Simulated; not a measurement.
# Na on Cu(111): dipole repulsion and the change of adsorption energy from 1/9 to 1/4 monolayer

Sodium lowers the work function of copper, but each further atom is held less firmly, and that limits how much sodium the surface keeps when it is warmed. I have density-functional runs for Na on Cu(111) at 1/9 and 1/4 monolayer (ML). Their work functions reveal the dipole each adatom carries. I want to know how much of the weakening of the bond follows from the repulsion of those dipoles alone, and whether the total energies agree.

| quantity | symbol | value | unit | origin |
| --- | --- | --- | --- | --- |
| area of the 1×1 cell | A_1 | 5.643 | Å² | from the measured lattice constant |
| work function of the clean face | φ_0 | 4.786 | eV | computed [1] |
| work function at 1/9 ML | φ_1 | 2.413 | eV | computed [1] |
| work function at 1/4 ML | φ_2 | 1.964 | eV | computed [1] |
| lattice sum Σ 1/r³ over a triangular net, in units of n^(3/2) | S | 8.893 | – | pure number |
| total energy of the clean slab, 1×1 cell | E_clean | −26499.7681 | eV | computed [1] |
| total energy of the cell of 9 surface atoms with one Na | E_1 | −2.39985066×10⁵ | eV | computed [1] |
| total energy of the cell of 4 surface atoms with one Na | E_2 | −1.07486024×10⁵ | eV | computed [1] |

[1] Computed: unnamed code, plane-wave DFT, PBE, built-in PAW.

Constants: e^2/4πε_0 = 14.4 eV Å.

## The law

I treat an adatom as a charge q at height d above the image plane, with dipole μ = qd, positive end outwards. A sheet of n such dipoles an area shifts the work function by

Δφ = −e n μ/ε₀.

Two of these charges repel directly, and each is attracted by the other's image:

(q²/4πε₀) [1/r − 1/√(r² + 4d²)] ≈ (2μ²/4πε₀r³)(1 − 3d²/r²).

I keep only the leading term, which supposes r large beside d. Summed over the triangular net, with each pair shared between two adatoms, it gives μ²S n^(3/2)/4πε₀ an adatom.

The dipole cannot be held rigid, because each one sits in the field of the others and shrinks. I give it a constant polarisability α and minimise

(μ − μ₀)²/2α + μ²S n^(3/2)/4πε₀,

where μ₀ is the dipole of a lone adatom. The minimum makes 1/μ linear in n^(3/2), which is Topping's result. Putting it back, with the cost of shrinking the dipole included, gives

U = μμ₀S n^(3/2)/4πε₀.

## Dipoles from the work functions

There is one adatom to nine surface atoms at the lower coverage and one to four at the higher:

n₁ = 1/(9 × 5.643 Å²) = 0.01969 Å⁻²

n₂ = 1/(4 × 5.643 Å²) = 0.04430 Å⁻²

With lengths in Å and charge in units of e, the factor e²/ε₀ is 4π × 14.4 eV Å = 181.0 eV Å. The Helmholtz relation then gives

μ₁ = (4.786 − 2.413)/(181.0 × 0.01969) = 0.666 e Å

μ₂ = (4.786 − 1.964)/(181.0 × 0.04430) = 0.352 e Å

The dipole has nearly halved. Extending the straight line for 1/μ to zero coverage gives the lone dipole:

μ₀ = (n₂^(3/2) − n₁^(3/2))/(n₂^(3/2)/μ₁ − n₁^(3/2)/μ₂)

μ₀ = 0.006561/(0.01400 − 0.007849) = 1.07 e Å

If the charge is at most one e, the height d is at least about 1 Å. At 1/4 ML the neighbours are about 5 Å apart, so the neglected term 3d²/r² is about a tenth for the nearest pairs, which carry a little over half of the lattice sum. I expect the point-dipole form to overstate the weakening by roughly a tenth, and by more if d is larger.

## The repulsion

U₁ = 14.4 × 8.893 × 0.666 × 1.07 × 0.01969^(3/2) = 0.252 eV

U₂ = 14.4 × 8.893 × 0.352 × 1.07 × 0.04430^(3/2) = 0.450 eV

ΔU = 0.450 − 0.252 = 0.198 eV

I was uneasy about μ₀, which rests on two points. Inserting its formula into U₂ − U₁ removes the worry, because μ₀ drops out:

ΔU = (S/4πε₀) μ₁μ₂ (n₂^(3/2) − n₁^(3/2)).

The separate values U₁ and U₂ depend on the extrapolation, but their difference needs only the straight line between the two coverages.

This form also shows the sensitivity. ΔU goes as the first power of each work-function drop. An error of 0.1 eV in the clean work function, a fair allowance for a thin slab, changes both drops by about 4% and ΔU by about 8%, or less than 0.02 eV.

Depolarisation matters far more. A dipole held at its 1/9 ML value would replace μ₁μ₂ by μ₁² and nearly double the answer. Using the shrunken dipoles but forgetting the cost of shrinking them would leave almost nothing, since μ² falls by about as much as n^(3/2) rises.

## The total energies

The energy of the free sodium atom is the same at both coverages and cancels:

ΔE_ad = (E₂ − 4E_clean) − (E₁ − 9E_clean)

ΔE_ad = (−107486.024 + 4 × 26499.7681) − (−239985.066 + 9 × 26499.7681) = 0.201 eV

All the digits must be kept, because each bracket rounds to −1487 eV. The k meshes (12×12, 6×6 and 4×4 for the 1×1, four-atom and nine-atom cells) sample the surface equally densely, so much of the sampling error cancels. I still allow some hundredths of an eV for numerical noise.

| quantity | this estimate | held against | unit | estimate less reference |
| --- | --- | --- | --- | --- |
| change of adsorption energy | 0.198 | 0.201 (a) | eV | −0.0030 |

(a) Full calculation: the total energies in the data.

## What the agreement says

The estimate is 0.003 eV below the full PBE calculation, well inside the noise, so I look for no cause. The agreement is closer than either the point-dipole form or the total energies can guarantee.

My answer is that dipole repulsion accounts for essentially all of the weakening, with an uncertainty of some hundredths of an eV in about 0.2 eV. Other interactions between the adatoms, through the copper electrons or through strain of the lattice, must be small in this range or nearly cancel in the difference.

In this calculation, then, the bond of sodium to Cu(111) weakens between 1/9 and 1/4 ML as it would in a layer of separate, polarisable dipoles. Each atom gives up part of its dipole as the others approach, which keeps the repulsion from growing as steeply as it would between rigid dipoles. I would not carry the formula on to a full layer: there the sodium orbitals overlap, the layer becomes metallic, and neither separate dipoles nor a constant polarisability describes it.

Measured cost of this study's runs, whether or not they are used above (PBE, cutoff 420 eV), all on 4 threads of Arm Neoverse V1, shared host:

| run | formula | atoms | k-mesh | wall time |
| --- | --- | --- | --- | --- |
| relaxation of atoms | Cu | 4 | 12×12×1 | 4.8 s |
| relaxation of atoms | NaCu36 | 37 | 4×4×1 | 14 min |
| relaxation of atoms and DOS | NaCu16 | 17 | 6×6×1 | 2.7 min |
